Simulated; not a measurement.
# Ta2Sb (built on the sites of a database entry of Ta2N): phonon inputs changed

Which inputs matter for the phonons of Ta2Sb (built on the sites of a database entry of Ta2N), and which break the run?

Calculated with an electronic-structure code; DFT PBEsol, scalar-relativistic, plane waves, PAW.

The structure was built from a prototype and need not be the compound's stable phase.

### Step 1. The starting structure

It takes space group P-3m1 (No. 164, trigonal). Conventional cell: a = 3.318 Å, b = 3.318 Å, c = 6.281 Å, α = 90.00°, β = 90.00°, γ = 120.00°. Nearest to Ta lie 3 Ta at 2.73 Å and 3 Sb at 2.90 Å. Nearest to Sb lie 6 Ta at 2.90 Å. Farther neighbours are not listed.

### Step 2. Modes at Γ

The cell comes from relaxations at this level that are not shown. The zone centre comes first: it holds the modes that light can see, as far as symmetry allows. No field response is asked, since the mesh shows no gap.

input.yaml reads:

```yaml
crystal:
  lattice:
    - [3.3175238347, 2.9122e-06, 0.0]
    - [-1.6587644394, 2.8730584624, 0.0]
    - [0.0, 0.0, 6.2806094502]
  atoms:
    - { symbol: Ta, position: [0.6666666667, 0.3333333333, 0.6543609232] }
    - { symbol: Ta, position: [0.3333333333, 0.6666666667, 0.3456390768] }
    - { symbol: Sb, position: [0.0, 0.0, 0.0] }
kpoints:
  mp_grid: { grid: [15, 15, 8] }
hamiltonian:
  xc: pbesol
scf:
  occupations: { method: methfessel_paxton, width: 0.2 }
output:
  eigenvalues: true
phonons:
  method: dfpt
```

On the command line:

```bash
> dft run input.yaml --threads 8 --pin off --max-ram 14336MiB --backend cpu --events-out ev --progress --plain --runs-dir out
```

Numbers of over 12 decimals in the logs are rounded to 6 here.

Output:

```text
Engine: dft, x86_64-unknown-linux-gnu
Pseudopotentials: kind: paw
Pseudopotential: Ta, paw, valence charge 13, recommended cutoff 420 eV (normal), Ta.paw
Pseudopotential: Sb, paw, valence charge 15, recommended cutoff 420 eV (normal), Sb.paw
Functional definition: PBEsol
  exchange = pbesol_x
  correlation = pbesol_c
Crystal: 3 atoms, lattice volume = 59.863 Å³
Basis set: ecut = 420 eV, 1185 PW (Γ), exchange–correlation on 48×48×90 points (8 copies of the dense FFT grid, shifted against one another)
Bands: 25, of which v1, the nominal top of the filled ones, is band 21 counted from 1 (20 counted from 0)
Symmetry: 12 space group operations
k-points: 488 of 1800 (irreducible under 2 space group operations, time reversal used)
Non-local potential: Ta, projectors of the file, l = 0: 3, l = 1: 2, l = 2: 2, l = 3: 1
Non-local potential: Sb, projectors of the file, l = 0: 2, l = 1: 2, l = 2: 2, l = 3: 2
PAW form: soft (Blöchl's): semilocal exchange-correlation on the pseudo side does not see the compensation charge
PAW frozen core: Ta, regenerated for the run's functional, and the local potential with it (the file was generated under x = pbe(κ = 0.804, μ = 0.219515), c = pbe(β = 0.066725))
PAW frozen core: Sb, regenerated for the run's functional, and the local potential with it (the file was generated under x = pbe(κ = 0.804, μ = 0.219515), c = pbe(β = 0.066725))
PAW one-centre angular grid: Ta, 590 points (default); XC on 64 Gauss nodes
PAW one-centre angular grid: Sb, 590 points (default); XC on 64 Gauss nodes
Initial density: superposition of atomic densities (neutral atoms: chi_scale 0, normalization atom), corrected by the library's trained network
Initial wavefunctions: pseudopotential atomic-orbital guess
Functional: x = pbesol(κ = 0.804, μ = 0.123457), c = pbesol(β = 0.046)
SCF iter   1: F=—  HF=-26020.369667 eV  |F-HF|=—  |Δ(HF+E_count)|=         —  Δρ=6.07e-3  dr2=4.80e-2  ethr=1.77e-3  ⟨swp⟩=5.2  Hψ=54116  notcnv=0
preconditioner: auto → Kerker (q_TF=auto, 2.562 Å⁻¹)  [metal: Δε(μ)=0.002 eV  Ē_g=5.631 eV  σ=0.200 eV  W_gap=0.01  n_scr=22 (ndim 8)  ℏωp=18.6 eV  f_vac=0.000  D(μ)=2.59/eV (n_scr^D=22)]
SCF iter   2: F=—  HF=-26020.365338 eV  |F-HF|=—  |Δ(HF+E_count)|=   4.33e-3  S|Δr|=    0.00e0  Δρ=3.72e-3  dr2=2.07e-2  ethr=1.17e-4  ⟨swp⟩=1.0  Hψ=16104  notcnv=0
SCF iter   3: F=—  HF=-26020.361961 eV  |F-HF|=—  |Δ(HF+E_count)|=   3.38e-3  S|Δr|=    0.00e0  Δρ=4.92e-4  dr2=1.70e-4  ethr=5.05e-5  ⟨swp⟩=2.0  Hψ=14966  notcnv=0
SCF iter   4: F=—  HF=-26020.361909 eV  |F-HF|=—  |Δ(HF+E_count)|=   5.26e-5  S|Δr|=    0.00e0  Δρ=1.17e-4  dr2=8.80e-6  ethr=4.14e-7  ⟨swp⟩=2.0  Hψ=15773  notcnv=0
SCF iter   5: F=—  HF=-26020.361909 eV  |F-HF|=—  |Δ(HF+E_count)|=   5.74e-8  S|Δr|=    0.00e0  Δρ=1.97e-5  dr2=1.82e-7  ethr=2.15e-8  ⟨swp⟩=2.0  Hψ=18147  notcnv=0
SCF iter   6: F=—  HF=-26020.361909 eV  |F-HF|=—  |Δ(HF+E_count)|=   6.15e-8  S|Δr|=    0.00e0  Δρ=4.10e-6  dr2=1.19e-8  ethr=4.43e-10  ⟨swp⟩=2.1  Hψ=19039  notcnv=0
SCF iter   7: F=—  HF=-26020.361909 eV  |F-HF|=—  |Δ(HF+E_count)|=   3.06e-9  S|Δr|=    0.00e0  Δρ=9.35e-7  dr2=6.71e-10  ethr=2.89e-11  ⟨swp⟩=2.4  Hψ=17987  notcnv=0
SCF iter   8: F=—  HF=-26020.361909 eV  |F-HF|=—  |Δ(HF+E_count)|=  1.89e-10  S|Δr|=    0.00e0  Δρ=1.53e-7  dr2=1.35e-11  ethr=1.64e-12  ⟨swp⟩=2.0  Hψ=17932  notcnv=0
SCF iter   9: F=-26020.361909 eV  HF=-26020.361909 eV  |F-HF|=1.46e-11  |Δ(HF+E_count)|=  3.64e-12  S|Δr|=    0.00e0  Δρ=3.13e-8  dr2=7.36e-13  ethr=1.00e-12  ⟨swp⟩=6.0  Hψ=49425  notcnv=0
the search or the solves at the SCF's close seem to have found levels that the self-consistency loop had missed (the run counts 1). By its estimate they hold under 1e-12 electrons; where the run keeps them, the occupations were computed again with them
SCF 1 converged in 9 iterations: F = -26020.361909 eV  dr2 = 7.36e-13
  greatest PAW one-centre occupation: 1.000 electrons in one spin orbital (limit 2), on the Ta atom at site 1 (counted from 0), in its partial waves of l = 0
DFPT response loops at Γ: preconditioner auto → Kerker (q_TF=auto, 2.562 Å⁻¹) (partly filled bands, converged f_vac=0.000); β = 1.00, the filter's whole step (`scf.mixing.beta` (0.50) is not read by the response loops under this deck's `scf.mixing.preconditioner`; to damp them name `kerker` or `kerker_dos`, under which they read `scf.mixing.beta`, and type it under 1.00, their step now; both keys bind the ground state too); Broyden in place of MSR1
SCF converged after 9 iterations
Stability not checked: this state was not tested for a lower state beside it, because cold or Methfessel-Paxton smearing, or corrected tetrahedra, fill the levels in a way that the test cannot read (fill_not_monotonic; see scf.lower_state_search)
Free energy (F): -26020.361909 eV
Harris-Foulkes:  -26020.361909 eV  (|F-HF|=1.46e-11)
Internal energy: -26020.360607 eV  (E = F + TS)
E sigma→0 (E₀):  -26020.361584 eV
Entropy (-TS):   -0.001302 eV (-0.434 meV/atom)
Fermi energy:    16.935127 eV
--- Per-component energies (eV) ---
  E_band       = -335.659626
  E_kinetic    = 942.258400
  E_local      = -2486.864588  (includes V_loc(G=0)·N_el)
  E_nonlocal   = 401.509240
  E_hartree    = 1020.424354
  E_xc         = -572.175426
  E_vxc        = -505.327715  (∫ρ·V_xc dr)
  E_paw        = -21046.873805  (= ΣΔE_a)
  E_vpaw       = -728.084002  (= ΣTr[D̂ρ^β])
  E_aug_tail   = 0.000307  (compensation charges beyond the density's cutoff)
  E_ewald      = -4279.398240
  E_core_change = 0.759150  (= ΣΔE_core)
  E_smearing   = -0.001302  (= −TS)
  E_closure    = -0.000000  (closes the sum)
  Σ components = -26020.361909   (vs F -26020.361909, Δ=0.00e0)
--- Band table (eV; the first three rows and the last of 488) ---
  k-point 0: bands = [... 17 lower, 16.2038, 16.2038, 16.2185, 16.2185, 19.0417, 19.1091, 19.1091, 19.2662]
  k-point 1: bands = [... 17 lower, 16.0871, 16.0871, 16.2869, 16.2869, 19.0178, 19.1816, 19.1816, 19.3649]
  k-point 2: bands = [... 17 lower, 15.9515, 15.9515, 16.3124, 16.3124, 18.9599, 19.2967, 19.2967, 19.7042]
  k-point 487: bands = [... 17 lower, 14.2691, 15.1889, 15.6246, 16.9382, 17.6539, 18.1298, 18.8001, 21.0440]
--- Phonons (Γ-DFPT): 4 representative perturbations + reference, on 488 of 1800 k-points (Σ response iterations 12) ---
  k mesh reduced under 2 symmetry operations, with k and −k counted as one. Each operation leaves every solved perturbation unchanged. A smaller set is not used because it would not reduce the number of displacements times k-points to solve
  ASR residual: 6.773e-5 → 0.000e0 eV/Å²; symmetrization residual: 9.943e-5 eV/Å²
  ASR residual per site (eV/Å²): 4.95e-5 4.95e-5 6.77e-5
  Γ frequencies (cm⁻¹): 0.00 0.00 0.00 62.34 62.34 113.31 113.31 175.65 203.93
  non-analytic LO–TO correction: not included (Born effective charges unavailable; polar crystals: no LO–TO splitting at Γ)
```

Elapsed: 32 s, on 8 threads of Intel Xeon Platinum 8488C (Sapphire Rapids), shared host; peak memory 2.6 GiB.

This step gave:

* volume per atom: 19.95 Å³
* gap on the k-mesh: 0 eV
* sum-rule residual before enforcement: 6.77e-5 eV/Å²
* point group: -3m
* highest optical mode at the zone centre (no LO-TO term): 203.9 cm⁻¹
* lowest optical zone-centre mode: 62.34 cm⁻¹

Patterns of degenerate modes are one choice out of their space. The modes at Γ (shares of kinetic energy by element, %):

```tsv
mode	frequency (cm⁻¹)	symmetry	Ta %	Sb %
1	0.0	acoustic	75	25
2	0.0	acoustic	75	25
3	0.0	acoustic	75	25
4	62.3	Eg	100	0
5	62.3	Eg	100	0
6	113.3	Eu	25	75
7	113.3	Eu	25	75
8	175.7	A2u	25	75
9	203.9	A1g	100	0
```

Displacements in mode 5 (62.3 cm⁻¹), the largest set to 1:
```
Ta1 -0.04  1.00  0.00
Ta2  0.04 -1.00  0.00
Sb3  0.00  0.00  0.00
```

Displacements in mode 7 (113.3 cm⁻¹), the largest set to 1:
```
Ta1 -0.34 -0.19  0.00
Ta2 -0.34 -0.19  0.00
Sb3  1.00  0.55  0.00
```

Before it was imposed, the acoustic sum rule was missed by 6.8e-5 eV/Å². Small misses are needed for a sound result but don't prove that mesh and cutoff are converged. The lowest optical mode is real, 62.3 cm⁻¹.

### Step 3. The dispersion

Stability and thermal properties need the whole zone. Linear response on a 3×3×2 q mesh gives force constants as far as a supercell of that size would.

Edit input.yaml of step 2 so:

```diff
@@ -19 +19,9 @@
   method: dfpt
+  qmesh: [3, 3, 2]
+  temperatures: { t_max: 1000, t_step: 50 }
+  qpath:
+    path:
+      - [[0.0, 0.0, 0.0], [0.5, 0.0, 0.0], [0.33333333, 0.33333333, 0.0], [0.0, 0.0, 0.0], [0.0, 0.0, 0.5], [0.5, 0.0, 0.5], [0.33333333, 0.33333333, 0.5], [0.0, 0.0, 0.5]]
+      - [[0.5, 0.0, 0.5], [0.5, 0.0, 0.0]]
+      - [[0.33333333, 0.33333333, 0.5], [0.33333333, 0.33333333, 0.0]]
+    npoints: 10
```

Output:

```text
[...]
Crystal: 3 atoms, lattice volume = 59.863 Å³
Basis set: ecut = 420 eV, 1185 PW (Γ), exchange–correlation on 48×48×90 points (8 copies of the dense FFT grid, shifted against one another)
Bands: 25, of which v1, the nominal top of the filled ones, is band 21 counted from 1 (20 counted from 0)
Symmetry: 12 space group operations
k-points: 192 of 1800
[...]
SCF iter   1: F=—  HF=-26020.369671 eV  |F-HF|=—  |Δ(HF+E_count)|=         —  Δρ=6.07e-3  dr2=4.80e-2  ethr=1.77e-3  ⟨swp⟩=5.2  Hψ=21274  notcnv=0
[...]
SCF iter   9: F=-26020.361909 eV  HF=-26020.361909 eV  |F-HF|=7.28e-12  |Δ(HF+E_count)|=  3.64e-12  S|Δr|=    0.00e0  Δρ=3.10e-8  dr2=7.30e-13  ethr=1.00e-12  ⟨swp⟩=5.9  Hψ=19446  notcnv=0
[...]
SCF 1 converged in 9 iterations: F = -26020.361909 eV  dr2 = 7.30e-13
[...]
phonons: the bands overlap, so this run is a metal and interpolates without the dipole-dipole term. If the crystal is really an insulator or semiconductor, its LO-TO splitting is missing
NSCF: frozen V_eff on 192 k-points
[...]
DFPT response loops at q = (0, 0, 0) (fractional): preconditioner auto → Kerker (q_TF=auto, 2.562 Å⁻¹) (partly filled bands, converged f_vac=0.000); β = 1.00, the filter's whole step (`scf.mixing.beta` (0.50) is not read by the response loops under this deck's `scf.mixing.preconditioner`; to damp them name `kerker` or `kerker_dos`, under which they read `scf.mixing.beta`, and type it under 1.00, their step now; both keys bind the ground state too); Broyden in place of MSR1
[...]
SCF converged after 9 iterations
[...]
Free energy (F): -26020.361909 eV
[...]
Internal energy: -26020.360607 eV  (E = F + TS)
E sigma→0 (E₀):  -26020.361584 eV
Entropy (-TS):   -0.001302 eV (-0.434 meV/atom)
Fermi energy:    16.935127 eV
[...]
--- Band table (eV; the first three rows and the last of 192) ---
  k-point 0: bands = [... 17 lower, 16.2038, 16.2038, 16.2185, 16.2185, 19.0417, 19.1091, 19.1091, 19.2662]
  k-point 1: bands = [... 17 lower, 16.0871, 16.0871, 16.2869, 16.2869, 19.0178, 19.1816, 19.1816, 19.3649]
  k-point 2: bands = [... 17 lower, 15.9515, 15.9515, 16.3124, 16.3124, 18.9599, 19.2967, 19.2967, 19.7042]
  k-point 191: bands = [... 17 lower, 14.3454, 14.9320, 14.9320, 17.6240, 17.6240, 18.7592, 20.5527, 20.5527]
--- Phonons (Γ-DFPT): 4 representative perturbations + reference (Σ response iterations 12) ---
  ASR residual: 5.398e-5 → 0.000e0 eV/Å²; symmetrization residual: 2.421e-5 eV/Å²
  ASR residual per site (eV/Å²): 2.73e-5 2.73e-5 5.40e-5
  Γ frequencies (cm⁻¹): 0.00 0.00 0.00 62.34 62.34 113.31 113.31 175.65 203.93
--- Phonons (arbitrary-q DFPT): 6 irreducible q on the 3×3×2 mesh ---
  q = [0.0000, 0.0000, 0.0000] (star 1, of the zone-centre solve; hermiticity 2.95e-6, symmetrization 6.77e-7): -0.00 0.00 0.00 62.34 62.34 113.31 113.31 175.65 203.93
  q = [0.0000, 0.0000, -0.5000] (star 1, 4 solved perturbations in 2186 linear systems a pass and spin channel, the states on 901 of 1800 k-point pairs; hermiticity 4.31e-6, symmetrization 5.09e-7): 52.58 52.58 60.37 60.37 92.83 138.76 138.76 140.61 177.98
[...]
sum rule: each row above includes the acoustic sum rule's correction from the zone centre's row sums; it moved no ω² by more than (0.35 cm⁻¹)²
  mesh force constants: q→R imaginary residual 1.11e-16; ASR residual 5.398e-5 → 0.000e0 eV/Å²; symmetrization residual 1.243e-14 eV/Å²
  interpolated dispersion: 93 rows × 9 modes
  density of states and harmonic sums: on the 21×21×10 q-mesh, interpolated from the force constants of a 3×3×2 supercell (no non-analytic term)
  largest difference from the sums on the solved wave vectors: F 4.50e-2 eV, S 5.93e-5 and C_V 1.43e-5 eV/K
  zero-point energy: 0.063085 eV/cell   skipped modes (ω ≤ 0): 3   left out of the sums: 7.56e-5 of the cell's modes: C_V's classical limit lies that fraction below 3 k_B per atom; for a crystal, a wire or a layer, F and S can be off by more, and a phonons.interpolated_qmesh denser along its periods is the remedy for the sampling
```

Elapsed: 7.4 min, on 8 threads; peak memory 6.3 GiB; 53 min of CPU time.

Numbers from this step:

```
sum-rule residual before enforcement                    : 5.40e-5 eV/Å²
lowest frequency on the path                            : 0 cm⁻¹
highest frequency on the path or at a solved wavevector : 203.9 cm⁻¹
mean frequency                                          : 113.1 cm⁻¹
Debye temperature (second moment)                       : 226 K
logarithmic mean frequency                              : 102.6 cm⁻¹
lowest mode on the q mesh (acoustic modes at Γ apart)   : 32.33 cm⁻¹
zero-point energy per atom                              : 21.03 meV
heat capacity at 300 K                                  : 24.25 J/(mol atoms K)
vibrational entropy at 300 K                            : 42.99 J/(mol atoms K)
```

Frequencies (cm⁻¹) solved at each irreducible wavevector; negative means imaginary. Frequencies by wavevector, by row:

```tsv
q in reciprocal lattice units	star	mode 1	mode 2	mode 3	mode 4	mode 5	mode 6	mode 7	mode 8	mode 9
0 0 0	1	0	0	0	62.3	62.3	113.3	113.3	175.7	203.9
0 0 -0.5	1	52.6	52.6	60.4	60.4	92.8	138.8	138.8	140.6	178
0 0.3333 0	6	45.9	69.7	88	88.6	117.9	136.8	137.8	174.2	181.3
0 0.3333 -0.5	6	32.3	63.9	70.4	93	117.2	132.7	152.1	155.7	173.7
0.3333 0.3333 0	2	64.4	64.4	65.6	116.5	138.1	138.1	154.8	154.8	172
0.3333 0.3333 -0.5	2	94.2	95.8	95.8	100.1	123	123	163.4	163.4	172.6
```

Symmetry leaves 6 wavevectors to solve. The lowest mode among them, the acoustic zeros apart, lies at q = (0, 0.333, -0.5) and is real, 32.3 cm⁻¹.

(Part 1 of 2 ends here.)

[Logs are printed without paths, hosts, clocks, repeated set-up lines and the standing remarks that a program may print on its own settings, such as how far it seeks lower states.]

[Hosts, paths, dates, database ids (printed as entryN), source tags and the programs' standing remarks are cut or masked in the printed files.]
